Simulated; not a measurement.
# Doped leads and a thin layer: GaN/AlN, part 2 of 2

Wanted: conductance against doping for GaN/AlN. The lead is GaN wurtzite(0001) and the layer set into it AlN wurtzite(0001), on a common net of side 3.13 Å (-2.8 % and +0.0 % against typed lattice constants near PBE's). Layer spacings come from each crystal relaxed along the normal on that net, and the joins take bond lengths estimated from both crystals. The first steps treat the bulk crystals alone. LDA has lattice constants of its own, so the true strain differs.

LDA DFT, plane waves, PAW files (the session's first sound run).

So far, transmission at the Fermi level (a spin, zone mean): step 6 (conductance between doped leads, carrier density 2e21 …) 0.0467. Also channels of the lower lead: step 6 0.117.

## 7. Conductance between doped leads, carrier density 1e21 electrons a cm³

Another carrier density.

The input, input.yaml:

```yaml
crystal:
  lattice:
    - [3.13, 0.0, 0.0]
    - [-1.565, 2.7106595138, 0.0]
    - [0.0, 0.0, 35.8365074277]
  atoms:
    - { symbol: "N", position: [0.3333333333, 0.6666666667, 0.0] }
    - { symbol: Ga, position: [0.6666666667, 0.3333333333, 0.0180422124] }
    - { symbol: "N", position: [0.6666666667, 0.3333333333, 0.0719351537] }
    - { symbol: Ga, position: [0.3333333333, 0.6666666667, 0.0899773661] }
    - { symbol: "N", position: [0.3333333333, 0.6666666667, 0.1438703074] }
    - { symbol: Ga, position: [0.6666666667, 0.3333333333, 0.1619125198] }
    - { symbol: "N", position: [0.6666666667, 0.3333333333, 0.2158054612] }
    - { symbol: Ga, position: [0.3333333333, 0.6666666667, 0.2338476736] }
    - { symbol: "N", position: [0.3333333333, 0.6666666667, 0.2877406149] }
    - { symbol: Ga, position: [0.6666666667, 0.3333333333, 0.3057828273] }
    - { symbol: "N", position: [0.6666666667, 0.3333333333, 0.3596757686] }
    - { symbol: Ga, position: [0.3333333333, 0.6666666667, 0.377717981] }
    - { symbol: "N", position: [0.3333333333, 0.6666666667, 0.4316109223] }
    - { symbol: Ga, position: [0.6666666667, 0.3333333333, 0.4496531347] }
    - { symbol: "N", position: [0.6666666667, 0.3333333333, 0.503546076] }
    - { symbol: Ga, position: [0.3333333333, 0.6666666667, 0.5215882884] }
    - { symbol: "N", position: [0.3333333333, 0.6666666667, 0.5754812298] }
    - { symbol: Ga, position: [0.6666666667, 0.3333333333, 0.5935234422] }
    - { symbol: "N", position: [0.6666666667, 0.3333333333, 0.6474163835] }
    - { symbol: Ga, position: [0.3333333333, 0.6666666667, 0.6654585959] }
    - { symbol: "N", position: [0.3333333333, 0.6666666667, 0.7193515372] }
    - { symbol: Ga, position: [0.6666666667, 0.3333333333, 0.7373937496] }
    - { symbol: "N", position: [0.6666666667, 0.3333333333, 0.7912866909] }
    - { symbol: Ga, position: [0.3333333333, 0.6666666667, 0.8093289033] }
    - { symbol: "N", position: [0.3333333333, 0.6666666667, 0.8628137043] }
    - { symbol: Al, position: [0.6666666667, 0.3333333333, 0.8784051664] }
    - { symbol: "N", position: [0.6666666667, 0.3333333333, 0.931202782] }
    - { symbol: Al, position: [0.3333333333, 0.6666666667, 0.9467942441] }
total_charge: -0.30405
kpoints:
  mp_grid: { grid: [18, 18, 3] }
scf:
  occupations: { method: fermi_dirac, width: 0.02585 }
  max_iter: 120
hamiltonian:
  xc: lda
output:
  eigenvalues: true
  transmission: { leads: [[10, 14]], kmesh: [36, 36] }
  write_potential: true
  write_density: true
  volumetric_format: npy
```

Launch:

```console
$ dft run input.yaml --threads 4 --pin off --max-ram 16384MiB --backend cpu --events-out ev --progress --plain --runs-dir out
```

It took 28 min on 4 threads of Arm Neoverse V2, shared host; peak memory 13 GiB.

This step gave:

| Quantity | Value |
| --- | --- |
| free energy | -50760.8819 eV |
| Fermi energy | 13.13 eV |
| transmission at the Fermi level (a spin, zone mean) | 0.02574 |
| channels of the lower lead | 0.07022 |
| potential step in the lower lead | 41.2 meV |
| ballistic conductance of the lower lead | 6.29e13 S/m² |
| junction conductance | 2.35e13 S/m² |
| error estimates by source, in the log's order | 0, 0, 4.8, 9.9, 2 % |
| resistance-area product beyond the leads | 0.02662 Ω um² |

One spin. Table of transmission, zone mean by energy, zero at the Fermi level of the second SCF:

```
energy (eV)  transmission, zone mean
     -0.259                   0.0176
     -0.233                   0.0181
     -0.207                   0.0186
     -0.181                   0.0199
     -0.155                   0.0206
     -0.129                   0.0216
     -0.103                   0.0227
     -0.078                   0.0235
     -0.052                   0.0242
     -0.026                   0.0249
      0.000                   0.0257
      0.026                   0.0266
      0.052                   0.0273
      0.078                   0.0282
      0.103                   0.0292
      0.129                   0.0303
      0.155                   0.0312
      0.181                   0.0322
      0.207                   0.0333
      0.233                   0.0342
      0.259                   0.0352
```

One spin. The open channels, zone mean by energy, zero at the Fermi level of the second SCF:

```csv
energy (eV),"open channels, zone mean"
-0.259,0.0471
-0.233,0.0471
-0.207,0.0471
-0.181,0.0563
-0.155,0.0563
-0.129,0.0656
-0.103,0.0656
-0.078,0.0656
-0.052,0.0656
-0.026,0.0656
0.000,0.0702
0.026,0.0702
0.052,0.0702
0.078,0.0748
0.103,0.0841
0.129,0.0841
0.155,0.0841
0.181,0.0934
0.207,0.0934
0.233,0.0934
0.259,0.0934
```

Transmission over k1 and k2. At 0.0000 eV from the Fermi level.

Ten even steps from '0' (0.000) to '9' (0.627), each cell a mean:
```
000000000000000000000000000000000000
000000000000000000000000000000000000
000000000000000000000000000000000000
000000000000000000000000000000000000
000000000000000000000000000000000000
000000000000000000000000000000000000
000000000000000000000000000000000000
000000000000001221000000000000000000
000000000000025676541000000000000000
000000000000036789886300000000000000
000000000000015799998630000000000000
000000000000001478999862000000000000
000000000000000035788753000000000000
000000000000000001244431000000000000
000000000000000000000000000000000000
000000000000000000000000000000000000
000000000000000000000000000000000000
000000000000000000000000000000000000
000000000000000000000000000000000000
000000000000000000000000000000000000
000000000000000000000000000000000000
000000000000000000000000000000000000
```
Columns: k1 (b1) from -0.5 to 0.472; rows upwards: k2 (b2) from -0.5 to 0.472.

Open channels of the lower lead over k1 and k2. At 0.0000 eV from the Fermi level.

Ten even steps from '0' (0.00) to '9' (1.00), each cell a mean:
```
000000000000000000000000000000000000
000000000000000000000000000000000000
000000000000000000000000000000000000
000000000000000000000000000000000000
000000000000000000000000000000000000
000000000000000000000000000000000000
000000000000000000000000000000000000
000000000000066666600000000000000000
000000000000099999994000000000000000
000000000000099999999820000000000000
000000000000099999999996000000000000
000000000000006999999999000000000000
000000000000000289999999000000000000
000000000000000004999999000000000000
000000000000000000000000000000000000
000000000000000000000000000000000000
000000000000000000000000000000000000
000000000000000000000000000000000000
000000000000000000000000000000000000
000000000000000000000000000000000000
000000000000000000000000000000000000
000000000000000000000000000000000000
```
Columns: k1 (b1) from -0.5 to 0.472; rows upwards: k2 (b2) from -0.5 to 0.472.

G = 2.4e13 S/m² (1/G = 0.0425 Ω µm²), 0.55 times the step before of this kind. The largest error estimate is 9.9 %, from the leads' potential steps. In the worse lead the potential repeats within 41 meV, which the program flags as too much for a lead, so a field runs through the lead, as a polar stacking gives, or the lead is short.

## 8. Conductance between doped leads, carrier density 2e20 electrons a cm³

input.yaml: that of step 7 with these lines changed.

```diff
@@ -34,3 +34,3 @@
     - { symbol: Al, position: [0.3333333333, 0.6666666667, 0.9467942441] }
-total_charge: -0.30405
+total_charge: -0.06081
 kpoints:
```

The job ended after 37 min (4 threads; peak memory 14 GiB).

G = 3.4e12 S/m² (1/G = 0.292 Ω µm²), 0.15 times the step before of this kind. The largest error estimate is 55 %, from the leads' potential steps. In the worse lead the potential repeats within 76 meV, which the program flags as too much for a lead, so a field runs through the lead, as a polar stacking gives, or the lead is short.

## 9. The runs side by side

This step: Conductance of a barrier between doped leads against the carrier density.

No new run: the results side by side.

The runs:

```
level        run  conductance_crystal_0  G (S/m²)  resistance beyond half of each lead's own (Ω µm²)  lead_level  core seconds
 2e21  converged                1.01e14   4.27e13                                            0.01348           0          6496
 1e21  converged                6.29e13   2.35e13                                            0.02662           0          6648
 2e20  converged                2.25e13   3.42e12                                              0.248           0          8667
```

## 10. A repeat with changed settings

This step: LDA DFT, plane waves, PAW files; ballistic transmission by layer matching, the first crystal as both leads; changed: hamiltonian.hubbard = {"sites": [{"species": "Ga", "l": "f", "u_eff": 30.0}]}.

The setting was drawn as a possible misstep, on purpose. Where the input is shown as a difference, that is against the step before, not the twin.

input.yaml: that of step 8 with these lines changed.

```diff
@@ -34,3 +34,3 @@
     - { symbol: Al, position: [0.3333333333, 0.6666666667, 0.9467942441] }
-total_charge: -0.06081
+total_charge: -0.6081
 kpoints:
@@ -42,2 +42,3 @@
   xc: lda
+  hubbard: { sites: [{ species: Ga, l: f, u_eff: 30.0 }] }
 output:
```

Elapsed: 0.13 s, on 4 threads; peak memory 0.083 GiB.

The input was rejected at the start.

The program's message: “Error: inconsistent input (hamiltonian.hubbard.sites[].l, hamiltonian.hubbard.sites[].shell): the file of Ga doesn't list 4f, and it can't be added: PBE doesn't bind the shell 4f of the free atom, who …”

The change that led to it: hamiltonian.hubbard.

## 11. Outcome

| Item | Value |
| --- | --- |
| conductance, 2e21 electrons a cm³ | 4.3e13 S/m² |
| conductance, 1e21 electrons a cm³ | 2.4e13 S/m² |
| conductance, 2e20 electrons a cm³ | 3.4e12 S/m² |

**Reading.** From 2e20 electrons a cm³ to 2e21 electrons a cm³ the conductance goes from 3.4e12 S/m² to 4.3e13 S/m², as the density to the power ln(12.5) / ln(10) = 1.10. The lead's own ballistic conductance grows with the power 0.65, on the same typed meshes. Against the lead's own ballistic conductance the layer passes 15 % at the lowest density and 42 % at the highest. The program's largest error estimate on these conductances is 55 %, from the leads' potential steps, in the run that gave 3.4e12 S/m². In 2 of these 3 runs a lead's potential steps by more than 25 meV, which the program flags as too much. The densities are means over the cell: the compensating background is uniform, while the carriers settle where the band edge favours them, so the layer is left charged and its barrier shifts with the density. The mesh is typed, not refined.

[Logs are printed without paths, hosts, clocks, repeated set-up lines and the standing remarks that a program may print on its own settings, such as how far it seeks lower states.]

[Hosts, paths, dates, database ids (printed as entryN), source tags and the programs' standing remarks are cut or masked in the printed files.]
